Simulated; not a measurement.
# Superlattices: MgCdTe2 by DFT and G0W0, part 2 of 2

Wanted: a short ladder of methods on each member of a series (MgCdTe2; superlattices).

PBEsol, HSE06 and G0W0, plane waves, PAW. Known limits of the many-body steps: not at the basis limit; no spin-orbit coupling; coarse k mesh.

So far. Step 8 (MgCdTe2, (CdTe)2(MgTe)2 along [001]: PBEsol+SOC): The gap stands −0.26 eV against PBEsol. Step 9 (MgCdTe2, (CdTe)3(MgTe)3 along [001]: PBEsol): The gap is direct, at Γ.

The structure was built from a prototype and need not be the compound's stable phase.

## Step 9: MgCdTe2, (CdTe)3(MgTe)3 along [001]: PBEsol (continued)

Electronic bands along the path, in eV, zero at the top of the highest nominally filled band:

```
    point  band 90  band 91  band 92  band 93  band 94  band 95  band 96  band 97
        Γ    -0.57    -0.07     0.00     0.00     1.30     2.46     2.76     2.82
  halfway    -0.54    -0.47    -0.42    -0.13     2.30     2.48     2.93     3.14
        X    -0.84    -0.63    -0.57    -0.57     2.30     2.48     2.66     3.07
  halfway    -1.20    -1.17    -1.15    -1.12     3.01     3.18     3.26     3.39
        S    -1.63    -1.63    -1.63    -1.63     2.48     2.48     2.73     3.09
  halfway    -1.20    -1.17    -1.15    -1.12     3.01     3.19     3.26     3.39
        Y    -0.84    -0.63    -0.57    -0.57     2.30     2.48     2.66     3.07
  halfway    -0.54    -0.47    -0.42    -0.13     2.30     2.48     2.93     3.14
        Γ    -0.57    -0.07     0.00     0.00     1.30     2.46     2.76     2.82
  halfway    -0.48    -0.23    -0.02    -0.02     1.47     2.45     2.52     2.80
        Z    -0.42    -0.42    -0.04    -0.04     1.68     2.24     2.49     2.76
  halfway    -0.53    -0.46    -0.42    -0.15     2.26     2.58     3.00     3.08
        U    -0.66    -0.63    -0.57    -0.57     2.11     2.36     2.96     3.32
  halfway    -1.30    -1.28    -1.13    -1.12     2.96     3.09     3.12     3.36
        R    -1.74    -1.73    -1.70    -1.70     2.69     2.69     2.94     2.94
  halfway    -1.30    -1.28    -1.13    -1.12     2.96     3.09     3.12     3.36
        T    -0.66    -0.63    -0.57    -0.57     2.11     2.36     2.96     3.32
  halfway    -0.53    -0.46    -0.42    -0.15     2.26     2.58     3.00     3.08
        Z    -0.42    -0.42    -0.04    -0.04     1.68     2.24     2.49     2.76
jump to X    -0.84    -0.63    -0.57    -0.57     2.30     2.48     2.66     3.07
  halfway    -0.74    -0.63    -0.57    -0.57     2.19     2.41     2.82     3.19
        U    -0.66    -0.63    -0.57    -0.57     2.11     2.36     2.96     3.32
jump to Y    -0.84    -0.63    -0.57    -0.57     2.30     2.48     2.66     3.07
  halfway    -0.74    -0.63    -0.57    -0.57     2.19     2.41     2.82     3.19
        T    -0.66    -0.63    -0.57    -0.57     2.11     2.36     2.96     3.32
jump to S    -1.63    -1.63    -1.63    -1.63     2.48     2.48     2.73     3.09
```

The cell holds 12 atoms: 3 Cd, 6 Te and 3 Mg. Cell: a = 4.577 Å, b = 4.578 Å, c = 19.337 Å, α = 90.0°, β = 90.0°, γ = 90.0°. It derives from CdTe. Regions: CdTe, 6 atoms (3 Cd and 3 Te); MgTe, 6 atoms (3 Mg and 3 Te). The structure's axis is c.

The structure was relaxed with PBEsol.

## Step 10: MgCdTe2, (CdTe)4(MgTe)4 along [001]: PBEsol

The input, input.yaml:

```yaml
crystal:
  lattice:
    - [4.5770189475, 0.0, 0.0]
    - [0.0, 4.5772237535, 0.0]
    - [0.0, 0.0, 25.7900084261]
  atoms:
    - { symbol: Cd, position: [0.0, 0.0, 0.0291789066] }
    - { symbol: Te, position: [0.5, 0.0, 0.0922688124] }
    - { symbol: Cd, position: [0.5, 0.5, 0.1553271756] }
    - { symbol: Te, position: [0.0, 0.5, 0.2184134047] }
    - { symbol: Cd, position: [0.0, 0.0, 0.2814945342] }
    - { symbol: Te, position: [0.5, 0.0, 0.3445560819] }
    - { symbol: Cd, position: [0.5, 0.5, 0.4076391815] }
    - { symbol: Te, position: [0.0, 0.5, 0.4709479902] }
    - { symbol: Mg, position: [0.0, 0.0, 0.5325571501] }
    - { symbol: Te, position: [0.5, 0.0, 0.594484446] }
    - { symbol: Mg, position: [0.5, 0.5, 0.656448558] }
    - { symbol: Te, position: [0.0, 0.5, 0.7184070257] }
    - { symbol: Mg, position: [0.0, 0.0, 0.7803615306] }
    - { symbol: Te, position: [0.5, 0.0, 0.8423309842] }
    - { symbol: Mg, position: [0.5, 0.5, 0.9042559268] }
    - { symbol: Te, position: [0.0, 0.5, 0.9658723321] }
kpoints:
  mp_grid: { grid: [6, 6, 2] }
  band_path:
    path:
      - [[0.0, 0.0, 0.0], [0.5, 0.0, 0.0], [0.5, 0.5, 0.0], [0.0, 0.5, 0.0], [0.0, 0.0, 0.0], [0.0, 0.0, 0.5], [0.5, 0.0, 0.5], [0.5, 0.5, 0.5], [0.0, 0.5, 0.5], [0.0, 0.0, 0.5]]
      - [[0.5, 0.0, 0.0], [0.5, 0.0, 0.5]]
      - [[0.0, 0.5, 0.0], [0.0, 0.5, 0.5]]
      - [[0.5, 0.5, 0.0], [0.5, 0.5, 0.5]]
    npoints: 10
hamiltonian:
  xc: pbesol
  pseudopotentials: { kind: paw, paw: { folder: soft_1 }, xc_functional: pbe }
scf:
  occupations: { method: fermi_dirac, width: 0.02 }
  n_extra_bands: 9
output:
  eigenvalues: true
  write_density: true
  write_potential: true
  elf: true
  volumetric_format: npy
```

Launch:

```bash
$ dft run input.yaml --threads 4 --pin off --max-ram 17510MiB --backend cpu --events-out ev --progress --plain --runs-dir out
```

The job ended after 4.9 min (4 threads of Arm Neoverse V1, shared host; peak memory 5.2 GiB; 20 min of CPU time).

This step gave:

| Property | Result |
| --- | --- |
| gap | 1.215 eV |
| valence top at | Γ |
| conduction bottom at | Γ |
| least direct gap | 1.215 eV |

The gap is direct, at Γ.

The cell holds 16 atoms: 4 Cd, 8 Te and 4 Mg. Cell: a = 4.577 Å, b = 4.577 Å, c = 25.790 Å, α = 90.0°, β = 90.0°, γ = 90.0°. It derives from CdTe. Regions: CdTe, 8 atoms (4 Cd and 4 Te); MgTe, 8 atoms (4 Mg and 4 Te). The structure's axis is c.

The structure was relaxed with PBEsol.

## Step 11: The series together

Gaps in eV; G0W0 is the gap on the mesh, lowered by the amount that the mesh misses the start's edges, a rough step that assumes the same correction there; * marks bindings not settled in the k mesh.

```
                             member  atoms  space group  PBEsol  HSE06  spin-orbit change  G0W0  exciton binding  GW time
MgCdTe2, (CdTe)1(MgTe)1 along [001]      4        P-4m2    1.42   2.40              −0.27  2.34                -  2.4 min
MgCdTe2, (CdTe)2(MgTe)2 along [001]      8        P-4m2    1.38   2.35              −0.26     -                -        -
MgCdTe2, (CdTe)3(MgTe)3 along [001]     12        P-4m2    1.30      -                  -     -                -        -
MgCdTe2, (CdTe)4(MgTe)4 along [001]     16        P-4m2    1.21      -                  -     -                -        -
```

Where the band-edge states of (CdTe)1(MgTe)1 along [001] lie (the cut between layers is rough, so equal layers can differ by a few per cent):

Share of the window's density in each layer, cut midway between layers. Edge layer shares, by row:

```
         states  window from the valence top (eV)   CdTe   MgTe
   valence edge                        -0.08 to 0  0.512  0.488
conduction edge                       1.37 to 1.5  0.539  0.461
```

Where the band-edge states of (CdTe)2(MgTe)2 along [001] lie (the cut between layers is rough, so equal layers can differ by a few per cent):

Share of the window's density in each layer, cut midway between layers. Edge layer shares, by row:

```
         states  window from the valence top (eV)   CdTe   MgTe
   valence edge                        -0.08 to 0  0.635  0.365
conduction edge                      1.33 to 1.46  0.562  0.438
```

Where the band-edge states of (CdTe)3(MgTe)3 along [001] lie (the cut between layers is rough, so equal layers can differ by a few per cent):

Share of the window's density in each layer, cut midway between layers. Edge layer shares, by row:

```
         states  window from the valence top (eV)   CdTe   MgTe
   valence edge                        -0.08 to 0  0.769  0.231
conduction edge                      1.25 to 1.38  0.615  0.385
```

Where the band-edge states of (CdTe)4(MgTe)4 along [001] lie (the cut between layers is rough, so equal layers can differ by a few per cent):

Share of the window's density in each layer, cut midway between layers. Edge layer shares, by row:

```
         states  window from the valence top (eV)   CdTe   MgTe
   valence edge                        -0.08 to 0   0.88   0.12
conduction edge                      1.16 to 1.29  0.677  0.323
```

## Step 12: Results

```json
{
  "MgCdTe2, (CdTe)1(MgTe)1 along [001]": "PBEsol 1.42, HSE06 2.40, G0W0 2.34 eV",
  "MgCdTe2, (CdTe)2(MgTe)2 along [001]": "PBEsol 1.38, HSE06 2.35 eV",
  "MgCdTe2, (CdTe)3(MgTe)3 along [001]": "PBEsol 1.30 eV",
  "MgCdTe2, (CdTe)4(MgTe)4 along [001]": "PBEsol 1.21 eV"
}
```

No sound G0W0 result stands for (CdTe)2(MgTe)2 along [001], (CdTe)3(MgTe)3 along [001] and (CdTe)4(MgTe)4 along [001]: the run was not made, did not end or was set aside. The structures are generated and relaxed with symmetry kept; the mixed members are model cells. Bands and cutoff are finite, so the gap is not at the basis limit. The miss can reach some tenths of an eV and take either sign; the mesh is an error of its own. The 4×4×2 mesh is coarse for this cell (its supercell is 13 Å along the shortest edge). The RPA ε∞ on it, from the PBEsol start, is 8.14 and 9.30; such meshes misread the long-range screening, most where the gap is narrow. The many-body steps are scalar-relativistic: spin-orbit coupling is not in them.

[Paths, hosts, dates, memory and timing lines, banners, echoed tables and standing remarks are left out of the program output.]

[Logs are printed without paths, hosts, clocks, repeated set-up lines and the standing remarks that a program may print on its own settings, such as how far it seeks lower states.]

[Runs of the session that timed out or met a known fault of the program may be left out.]

[Cells called generated may have been cut or substituted from an entry of the Crystallography Open Database or the Materials Project.]

[Hosts, paths, dates, database ids (printed as entryN), source tags and the programs' standing remarks are cut or masked in the printed files.]
